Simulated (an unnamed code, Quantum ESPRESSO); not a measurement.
# 2H-WTe2, layer by layer, part 6 of 8

What does each added layer of 2H-WTe2 bring in screening, and what does it do to the gap?

Quantum ESPRESSO 7.5; plane-wave DFT, PBE, GBRV ultrasoft pseudopotentials; geometry by the unnamed code with PAW datasets.

So far. Step 13 (Electrostatic potential, 2 layers): The slope in the vacuum is 0.100 eV/Å for an applied 0.10 V/Å, as it should be. Step 14 (Bands along a path, 2 layers: no field): Along this path the valence top lies at K and the conduction bottom between K and Γ. The valence levels at K and Γ lie only 0.01 eV apart, so strain, functional or spin-orbit coupling can change their order; in real monolayers of this family spin-orbit coupling lifts K.

### Step 16. Relaxation with the unnamed code, 3 layers

Level of this step: plane-wave DFT, PBE-D3(BJ), unnamed-code PAW (unnamed code).

System of this step: 2H-WTe2, 3 layers, AA' stacking. The cell holds 9 atoms: 6 Te and 3 W. Its edges and angles: a = 3.550 Å, b = 3.550 Å, c = 35.551 Å, α = 90.0°, β = 90.0°, γ = 120.0°. It derives from WTe2. Vacuum lies along c.

The input, input.yaml:

```yaml
crystal:
  lattice:
    - [3.55, 0.0, 0.0]
    - [-1.775, 3.0743901834, 0.0]
    - [0.0, 0.0, 35.5508955313]
  atoms:
    - { symbol: Te, position: [0.3333333333, 0.6666666667, 0.2390938364] }
    - { symbol: W, position: [0.0, 0.0, 0.2951210023] }
    - { symbol: Te, position: [0.3333333333, 0.6666666667, 0.3511481682] }
    - { symbol: Te, position: [0.0, 0.0, 0.4439728341] }
    - { symbol: W, position: [0.3333333333, 0.6666666667, 0.5] }
    - { symbol: Te, position: [0.0, 0.0, 0.5560271659] }
    - { symbol: Te, position: [0.3333333333, 0.6666666667, 0.6488518318] }
    - { symbol: W, position: [0.0, 0.0, 0.7048789977] }
    - { symbol: Te, position: [0.3333333333, 0.6666666667, 0.7609061636] }
kpoints:
  mp_grid: { grid: [12, 12, 1] }
hamiltonian:
  xc: pbe
  dispersion: d3bj
scf:
  occupations: { method: fermi_dirac, width: 0.05 }
  convergence: { dr2_threshold: 1.0e-08 }
efield:
  axis: 3
  dipole_correction: true
  ramp_position: 0.97
  ramp_width: 0.04
relax:
  f_tol: 0.01
  cell: { fix: [c, alpha, beta] }
output:
  write_potential: true
  write_density: true
  volumetric_format: npy
```

Launch:

```console
dft run input.yaml --threads 4 --pin off --max-ram 16384MiB --backend cpu --events-out ev --progress --plain --runs-dir out
```

Numbers of over 12 decimals in the logs are rounded to 6 here.

The program printed:

```text
[...]
Crystal: 9 atoms, lattice volume = 388.006 Å³
Basis set: ecut = 420 eV, 7481 PW (Γ), exchange–correlation on 48×48×480 points (8 copies of the dense FFT grid, shifted against one another)
Bands: 83, of which v1, the nominal top of the filled ones, is band 69 counted from 1 (68 counted from 0)
Symmetry: 6 space group operations
k-points: 19 of 144 (time reversal used)
[...]
SCF iter   1: F=—  HF=-73037.757288 eV  |F-HF|=—  |Δ(HF+E_count)|=         —  Δρ=3.44e-3  dr2=1.20e-1  ethr=1.77e-3  p=0.000 e·Å  D=1.77e-4 V/Å  ΔV_dip=-0.01 eV  dr2_dipole=4.82e-6  V_vac-E_F(+/−)=4.29/4.30 eV  ⟨swp⟩=8.7  Hψ=6428  notcnv=0  defer=4
[...]
SCF iter  13: F=-73037.764109 eV  HF=-73037.764109 eV  |F-HF|=3.78e-10  |Δ(HF+E_count)|=   1.89e-9  Δρ=2.25e-7  dr2=3.71e-10  ethr=7.25e-12  p=-0.000 e·Å  D=-4.01e-7 V/Å  ΔV_dip=0.00 eV  dr2_dipole=4.12e-11  V_vac-E_F(+/−)=4.10/4.10 eV  ⟨swp⟩=7.0  Hψ=8854  notcnv=0
SCF 1 converged in 13 iterations: F = -73037.764109 eV  dr2 = 3.71e-10
[...]
relax step   1: F+E_penalty+E_count = -73037.76410933 eV  Δ(F+E_penalty+E_count) = +0.000e0 eV  max|allowed force component| = 2.107e0 eV/Å  Δτ_max = 0.0000 Å  P = -6.694 GPa  Ω = 388.006 Å³  fix = [c, alpha, beta]  reactions: c -10.599 GPa  (13 SCF iters, accepted)
Crystal: 9 atoms, lattice volume = 375.094 Å³
Basis set: ecut = 420 eV, 7301 PW (Γ), exchange–correlation on 48×48×480 points (8 copies of the dense FFT grid, shifted against one another)
[...]
SCF iter  11: F=-73038.954360 eV  HF=-73038.954360 eV  |F-HF|=4.58e-9  |Δ(HF+E_count)|=   1.38e-8  Δρ=8.96e-7  dr2=8.55e-9  ethr=7.25e-12  p=-0.000 e·Å  D=-1.01e-6 V/Å  ΔV_dip=0.00 eV  dr2_dipole=7.32e-10  V_vac-E_F(+/−)=4.13/4.13 eV  ⟨swp⟩=9.9  Hψ=9950  notcnv=0
SCF 2 converged in 11 iterations: F = -73038.954360 eV  dr2 = 8.55e-9
[...]
relax step   2: F+E_penalty+E_count = -73038.95435992 eV  Δ(F+E_penalty+E_count) = -1.190e0 eV  max|allowed force component| = 5.198e-1 eV/Å  Δτ_max = 0.1950 Å  P = +1.152 GPa  Ω = 375.094 Å³  energy of the carried Pulay correction = +1.557e-3 eV  fix = [c, alpha, beta]  reactions: c +1.310 GPa  (11 SCF iters, accepted)
Crystal: 9 atoms, lattice volume = 375.943 Å³
Basis set: ecut = 420 eV, 7325 PW (Γ), exchange–correlation on 48×48×480 points (8 copies of the dense FFT grid, shifted against one another)
[...]
SCF iter  12: F=-73039.044550 eV  HF=-73039.044550 eV  |F-HF|=5.24e-10  |Δ(HF+E_count)|=   1.34e-9  Δρ=2.98e-7  dr2=1.73e-9  ethr=7.25e-12  p=-0.000 e·Å  D=-6.09e-8 V/Å  ΔV_dip=0.00 eV  dr2_dipole=1.34e-10  V_vac-E_F(+/−)=4.11/4.11 eV  ⟨swp⟩=7.2  Hψ=9398  notcnv=0
SCF 3 converged in 12 iterations: F = -73039.044550 eV  dr2 = 1.73e-9
relax step   3: F+E_penalty+E_count = -73039.04455013 eV  Δ(F+E_penalty+E_count) = -9.019e-2 eV  max|allowed force component| = 1.578e-1 eV/Å  Δτ_max = 0.1928 Å  P = -0.516 GPa  Ω = 375.943 Å³  energy of the carried Pulay correction = +1.453e-3 eV  fix = [c, alpha, beta]  reactions: c -1.283 GPa  (12 SCF iters, accepted)
[...]
relax step   4: F+E_penalty+E_count = -73039.07839930 eV  Δ(F+E_penalty+E_count) = -3.385e-2 eV  max|allowed force component| = 6.041e-2 eV/Å  Δτ_max = 0.1946 Å  P = -0.199 GPa  Ω = 377.531 Å³  energy of the carried Pulay correction = +1.259e-3 eV  fix = [c, alpha, beta]  reactions: c -0.428 GPa  (12 SCF iters, accepted)
[...]
relax step   5: F+E_penalty+E_count = -73039.08110719 eV  Δ(F+E_penalty+E_count) = -2.708e-3 eV  max|allowed force component| = 2.232e-2 eV/Å  Δτ_max = 0.1056 Å  P = +0.069 GPa  Ω = 377.272 Å³  energy of the carried Pulay correction = +1.291e-3 eV  fix = [c, alpha, beta]  reactions: c +0.062 GPa  (11 SCF iters, accepted)
[...]
relax step   6: F+E_penalty+E_count = -73039.08187174 eV  Δ(F+E_penalty+E_count) = -7.645e-4 eV  max|allowed force component| = 1.848e-2 eV/Å  Δτ_max = 0.0386 Å  P = +0.011 GPa  Ω = 377.938 Å³  energy of the carried Pulay correction = +1.209e-3 eV  fix = [c, alpha, beta]  reactions: c +0.024 GPa  (10 SCF iters, accepted)
[...]
relax step   7: F+E_penalty+E_count = -73039.08195740 eV  Δ(F+E_penalty+E_count) = -8.566e-5 eV  max|allowed force component| = 7.576e-3 eV/Å  Δτ_max = 0.0072 Å  P = -0.014 GPa  Ω = 377.758 Å³  energy of the carried Pulay correction = +1.231e-3 eV  fix = [c, alpha, beta]  reactions: c -0.036 GPa  (8 SCF iters, accepted)
[...]
SCF iter   4: F=-73039.080622 eV  HF=-73039.080622 eV  |F-HF|=7.20e-9  |Δ(HF+E_count)|=   1.22e-9  Δρ=1.23e-6  dr2=8.73e-9  ethr=7.25e-12  p=0.000 e·Å  D=3.48e-6 V/Å  ΔV_dip=-0.00 eV  dr2_dipole=5.99e-10  V_vac-E_F(+/−)=4.11/4.11 eV  ⟨swp⟩=13.4  Hψ=11009  notcnv=0
SCF 8 converged in 4 iterations: F = -73039.080622 eV  dr2 = 8.73e-9
relax step   8: F+E_penalty+E_count = -73039.08062175 eV  Δ(F+E_penalty+E_count) = +1.336e-3 eV  max|allowed force component| = 7.519e-3 eV/Å  Δτ_max = 0.0000 Å  P = -0.012 GPa  Ω = 377.758 Å³  fix = [c, alpha, beta]  reactions: c -0.034 GPa  stress off target by 1.53e-3 GPa on what of the cell is left free  SCF on the basis re-selected at this cell (its energy is not comparable with the rows above)  (4 SCF iters)
[...]
WARN: The output density's exchange-correlation potential varies sharply where the density is thin. Do not read a vacuum level from v_tot or v_xc, or from such a field of the output density. On a cell that repeats whose density bears no net charge and no dipole along the vacuum's axis use v_es (v_loc + v_h of the components); under efield.dipole_correction with no amplitude use v_es + v_field, which holds any externa [...]
dispersion: the relaxed geometry stands within reach of a switch of an atom's C6, across which e_disp changes (each atom's share, over what another start of this relaxation can change, counted as every distance, over a cell that relax.cell.fix or crystal.periodic holds in part: site 1 (W), some 0.14 eV, crossed with farther neighbours; site 4 (W), some 0.16 eV, crossed with farther neighbours; site 7 (W), some 0.14 eV, crossed with farther neighbours; some 0.44 eV in sum): a start on the other side of the switch can end at another minimum, lower or higher, and the walk did not compare the two: [rest of the remark cut]
SCF converged after 4 iterations
Free energy (F): -73039.080622 eV
[...]
Internal energy: -73039.080611 eV  (E = F + TS)
E sigma→0 (E₀):  -73039.080616 eV
Entropy (-TS):   -0.000011 eV (-0.001 meV/atom)
Fermi energy:    6.305731 eV
Dipole field:    D = -0.000020 V/Å  (p = -0.000043 e·Å, saw-weighted, corrected)
Work function:   Φ+ = 4.1111 eV   Φ− = 4.1104 eV
[...]
--- Forces (eV/Å), atoms counted from 1 ---
  atom   1  Te    -0.00000000    -0.00000000     0.00539917
  atom   2  W      0.00000000     0.00000000    -0.00048509
  atom   3  Te    -0.00000000    -0.00000000    -0.00550468
  atom   4  Te     0.00000000     0.00000000     0.00736151
  atom   5  W      0.00000000    -0.00000000    -0.00002643
  atom   6  Te     0.00000000     0.00000000    -0.00751851
  atom   7  Te    -0.00000000    -0.00000000     0.00566286
  atom   8  W      0.00000000     0.00000000     0.00055227
  atom   9  Te     0.00000000    -0.00000000    -0.00543261
  max |Σ_I F_I| component: 8.49e-6 eV/Å
--- Stress (GPa, compression-positive) ---
       -0.001532       0.000000      -0.000000
        0.000000      -0.001532       0.000000
       -0.000000       0.000000      -0.033699
  P = ⅓ Tr σ = -0.0123 GPa (-0.123 kbar)
--- Band table (eV; the first three rows and the last of 19) ---
  k-point 0: bands = [... 65 lower, 4.9566, 4.9566, 5.7220, 5.8616, 8.8566, 8.8566, 8.9069, 8.9069, ... 10 higher]
  k-point 1: bands = [... 65 lower, 4.9715, 4.9988, 5.7245, 5.7642, 8.5387, 8.5634, 8.6170, 8.6410, ... 10 higher]
  k-point 2: bands = [... 65 lower, 4.8883, 4.9554, 5.3823, 5.4123, 7.7524, 7.8642, 8.0194, 8.1660, ... 10 higher]
  k-point 18: bands = [... 65 lower, 3.8721, 5.5974, 5.7317, 5.8707, 6.9831, 6.9938, 6.9940, 7.2451, ... 10 higher]
--- Relaxed structure (7 steps of the walk, 7 accepted, 1 SCFs on fresh bases) ---
[...]
cell:  # Å, volume = 377.7583 Å³
    - [3.502809, 0, 0]
    - [-1.751404, 3.033521, 0]
    - [0, 0, 35.5508955313]
  atoms:
    - { symbol: Te, position: [0.333333, 0.666667, 0.255425] }
    - { symbol: W, position: [4.317362649021418e-18, -2.1701890401338466e-17, 0.306771] }
    - { symbol: Te, position: [0.333333, 0.666667, 0.358159] }
[...]
- { symbol: W, position: [0.333333, 0.666667, 0.500002] }
[...]
- { symbol: Te, position: [0.333333, 0.666667, 0.641839] }
    - { symbol: W, position: [-4.318292516880087e-18, -2.1701890401338482e-17, 0.693227] }
    - { symbol: Te, position: [0.333333, 0.666667, 0.744573] }
```

Wall time 2.7 min (4 threads of Arm Neoverse V1, shared host); peak memory 1.2 GiB.

Step by step:

| step | energy less that of the first step (eV) | largest force component (eV/Å) | pressure (GPa) | volume (Å³) |
| --- | --- | --- | --- | --- |
| 1 | 0.0000 | 2.1067 | -6.69 | 388.01 |
| 2 | -1.1903 | 0.5198 | 1.15 | 375.09 |
| 3 | -1.2804 | 0.1578 | -0.52 | 375.94 |
| 4 | -1.3143 | 0.0604 | -0.20 | 377.53 |
| 5 | -1.3170 | 0.0223 | 0.07 | 377.27 |
| 6 | -1.3178 | 0.0185 | 0.01 | 377.94 |
| 7 | -1.3178 | 0.0076 | -0.01 | 377.76 |
| 8* | -1.3165 | 0.0075 | -0.01 | 377.76 |

Relaxation steps marked * repeat the geometry before them on a plane-wave basis chosen anew for their cell, so energy and pressure can jump there.

Forces are held to the 6 operations that the run works with; a distortion that breaks them can't arise in this run.

| cell as run | before | after | change |
| --- | --- | --- | --- |
| a (Å) | 3.550 | 3.503 | -1.3 % |
| b (Å) | 3.550 | 3.503 | -1.3 % |

The atoms that moved most (Å, along periodic axes as changes of fractional coordinates times the final cell, across vacuum about the mean position):

| atom | dx | dy | dz | length |
| --- | --- | --- | --- | --- |
| Te9 | 0.000 | 0.000 | -0.581 | 0.581 |
| Te1 | 0.000 | 0.000 | 0.581 | 0.581 |
| W8 | 0.000 | 0.000 | -0.414 | 0.414 |
| W2 | 0.000 | 0.000 | 0.414 | 0.414 |
| Te7 | 0.000 | 0.000 | -0.249 | 0.249 |
| Te3 | 0.000 | 0.000 | 0.249 | 0.249 |
| Te4 | 0.000 | 0.000 | 0.167 | 0.167 |
| Te6 | 0.000 | 0.000 | -0.167 | 0.167 |

Numbers from this step:

```
free energy                                                      : -73039.0806 eV
Fermi energy                                                     : 6.306 eV
gap by band count                                                : 0.9375 eV
dipole along the normal                                          : -4.27e-5 e·Å
vacuum level at the upper face over a Fermi level inside the gap : 4.111 eV
vacuum level at the lower face over a Fermi level inside the gap : 4.110 eV
```

### Step 17. SCF with pw.x, 3 layers: no field

Level of this step: plane-wave DFT, PBE, GBRV ultrasoft pseudopotentials (Quantum ESPRESSO 7.5).

The input, n3.f0.in:

```
&control
  prefix = 'n3.f0'
  outdir = './out'
  pseudo_dir = './pseudo'
  calculation = 'scf'
  tprnfor = .true.
  tefield = .true.
  dipfield = .true.
/
&system
  ibrav = 0
  nat = 9
  ntyp = 2
  ecutwfc = 40
  ecutrho = 200
  occupations = 'smearing'
  smearing = 'fd'
  degauss = 0.004
  edir = 3
  emaxpos = 0.97
  eopreg = 0.04
  eamp = 0.0
  nbnd = 43
/
&electrons
  conv_thr = 1e-09
  mixing_beta = 0.4
  electron_maxstep = 120
  mixing_mode = 'plain'
/
ATOMIC_SPECIES
  Te  127.6000  te_pbe_v1.uspp.F.UPF
  W   183.8400  w_pbe_v1.2.uspp.F.UPF
CELL_PARAMETERS angstrom
  3.50280884306835 -0.00000000000000 -0.00000000000000
  -1.75140442153417 3.03352144269797 -0.00000000000000
  -0.00000000000000 -0.00000000000000 35.55089553130000
ATOMIC_POSITIONS crystal
  Te  0.333333333333 0.666666666667 0.255424633085
  W   0.000000000000 -0.000000000000 0.306770504368
  Te  0.333333333333 0.666666666667 0.358158565065
  Te  0.000000000000 -0.000000000000 0.448668026801
  W   0.333333333333 0.666666666667 0.500002495756
  Te  -0.000000000000 -0.000000000000 0.551336971738
  Te  0.333333333333 0.666666666667 0.641838915650
  W   -0.000000000000 -0.000000000000 0.693226986578
  Te  0.333333333333 0.666666666667 0.744572900961
K_POINTS automatic
  12 12 1 0 0 0
```

Launch:

```console
OMP_NUM_THREADS=1 mpirun -n 4 pw.x -nk 4 -in n3.f0.in > n3.f0.out
```

The program printed:

```text
[banner, memory and clock lines left out]
Program PWSCF v.7.5 starts
[...]
number of electrons       =        78.00
     number of Kohn-Sham states=           43
     kinetic-energy cutoff     =      40.0000  Ry
     charge density cutoff     =     200.0000  Ry
[...]
number of k points=    74  Fermi-Dirac smearing, width (Ry)=  0.0040
[...]
Dense  grid:   121593 G-vectors     FFT dimensions: (  30,  30, 320)
[...]
negative rho (up, down):  1.933E-01 0.000E+00
[...]
Starting wfcs are   63 randomized atomic wfcs
[...]
negative rho (up, down):  1.970E-01 0.000E+00
[...]
estimated scf accuracy    <       0.48326741 Ry
[...]
negative rho (up, down):  1.971E-01 0.000E+00
[...]
estimated scf accuracy    <       0.89237253 Ry
[...]
negative rho (up, down):  2.001E-01 0.000E+00
[...]
estimated scf accuracy    <       0.04961052 Ry
[...]
negative rho (up, down):  2.014E-01 0.000E+00
[...]
estimated scf accuracy    <       0.39331237 Ry
[...]
negative rho (up, down):  2.014E-01 0.000E+00
[...]
estimated scf accuracy    <       0.14015580 Ry
[...]
negative rho (up, down):  2.014E-01 0.000E+00
[...]
estimated scf accuracy    <       0.09443389 Ry
[...]
negative rho (up, down):  2.017E-01 0.000E+00
[...]
estimated scf accuracy    <       0.05173598 Ry
[...]
negative rho (up, down):  2.018E-01 0.000E+00
[...]
estimated scf accuracy    <       0.01776400 Ry
[...]
negative rho (up, down):  2.019E-01 0.000E+00
[...]
estimated scf accuracy    <       0.01190111 Ry
[...]
negative rho (up, down):  2.021E-01 0.000E+00
[...]
estimated scf accuracy    <       0.00664167 Ry
[...]
negative rho (up, down):  2.022E-01 0.000E+00
[...]
estimated scf accuracy    <       0.00032751 Ry
[...]
negative rho (up, down):  2.022E-01 0.000E+00
[...]
estimated scf accuracy    <       0.00144512 Ry
[...]
negative rho (up, down):  2.022E-01 0.000E+00
[...]
estimated scf accuracy    <       0.00077973 Ry
[...]
negative rho (up, down):  2.022E-01 0.000E+00
[...]
estimated scf accuracy    <       0.00017025 Ry
[...]
negative rho (up, down):  2.022E-01 0.000E+00
[...]
estimated scf accuracy    <       0.00010989 Ry
[...]
negative rho (up, down):  2.022E-01 0.000E+00
[...]
estimated scf accuracy    <       0.00000187 Ry
[...]
negative rho (up, down):  2.022E-01 0.000E+00
[...]
estimated scf accuracy    <       0.00000542 Ry
[...]
negative rho (up, down):  2.022E-01 0.000E+00
[...]
estimated scf accuracy    <       0.00000180 Ry
[...]
negative rho (up, down):  2.022E-01 0.000E+00
[...]
estimated scf accuracy    <       0.00000098 Ry
[...]
negative rho (up, down):  2.022E-01 0.000E+00
[...]
estimated scf accuracy    <       0.00000020 Ry
[...]
negative rho (up, down):  2.022E-01 0.000E+00
[...]
estimated scf accuracy    <       0.00000025 Ry
[...]
negative rho (up, down):  2.022E-01 0.000E+00
[...]
Total length         64.4942 bohr
[...]
estimated scf accuracy    <       0.00000006 Ry
[...]
negative rho (up, down):  2.022E-01 0.000E+00
[...]
Computed dipole along edir(3) :
        Dipole               -0.0000 Ry au,         -0.0001 Debye
        Dipole field         -0.0000 Ry au,
        Potential amp.        0.0000 Ry
        Total length         64.4942 bohr
[...]
the Fermi energy is     4.8732 ev
!    total energy              =    -636.41188085 Ry
     estimated scf accuracy    <          3.0E-10 Ry
     smearing contrib. (-TS)   =      -0.00000269 Ry
     internal energy E=F+TS    =    -636.41187816 Ry
[...]
one-electron contribution =   -4567.11953675 Ry
     hartree contribution      =    2295.92968503 Ry
     xc contribution           =    -210.72607771 Ry
     ewald contribution        =    1845.50405127 Ry
     electric field correction =       0.00000000 Ry
     convergence has been achieved in  23 iterations
     negative rho (up, down):  2.022E-01 0.000E+00
[...]
Total force =     0.019882     Total SCF correction =     0.000069
[...]
```

Read from the output:

| Quantity | Value |
| --- | --- |
| free energy | -8658.8248 eV |
| Fermi energy | 4.873 eV |
| dipole along the normal | -2.08e-5 e·Å |
| valence top, on the run's zero | 4.468 eV |
| conduction bottom, on the run's zero | 5.355 eV |
| gap by band count | 0.8867 eV |

### Step 18. Potential by pp.x, 3 layers

The input, n3.f0.pot.in:

```
&inputpp
  prefix = 'n3.f0'
  outdir = './out'
  filplot = 'n3.f0.pot.dat'
  plot_num = 11
/
```

Launch:

```console
OMP_NUM_THREADS=1 mpirun -n 4 pp.x -in n3.f0.pot.in > n3.f0.pot.out
```

This step gave:

| Item | Value |
| --- | --- |
| slope of the potential above | 1.20e-4 eV/Å |
| upper vacuum line continued to the top atoms, over the valence top | 4.495 eV |
| slope of the potential below | -9.15e-5 eV/Å |
| lower vacuum line continued to the bottom atoms, over the valence top | 4.495 eV |
| vacuum level at the upper face over the valence top of the mesh | 4.496 eV |
| vacuum level at the lower face over the valence top of the mesh | 4.496 eV |

[end of part 6 of 8]

[Logs are printed without paths, hosts, clocks, repeated set-up lines and the standing remarks that a program may print on its own settings, such as how far it seeks lower states.]

[Hosts, paths, dates, database ids (printed as entryN), source tags and the programs' standing remarks are cut or masked in the printed files.]

[Maps of the electrostatic potential energy from the unnamed code leave out the sawtooth potential of an applied field or a dipole correction, so their vacuum need not be flat; planar profiles and work functions include it.]
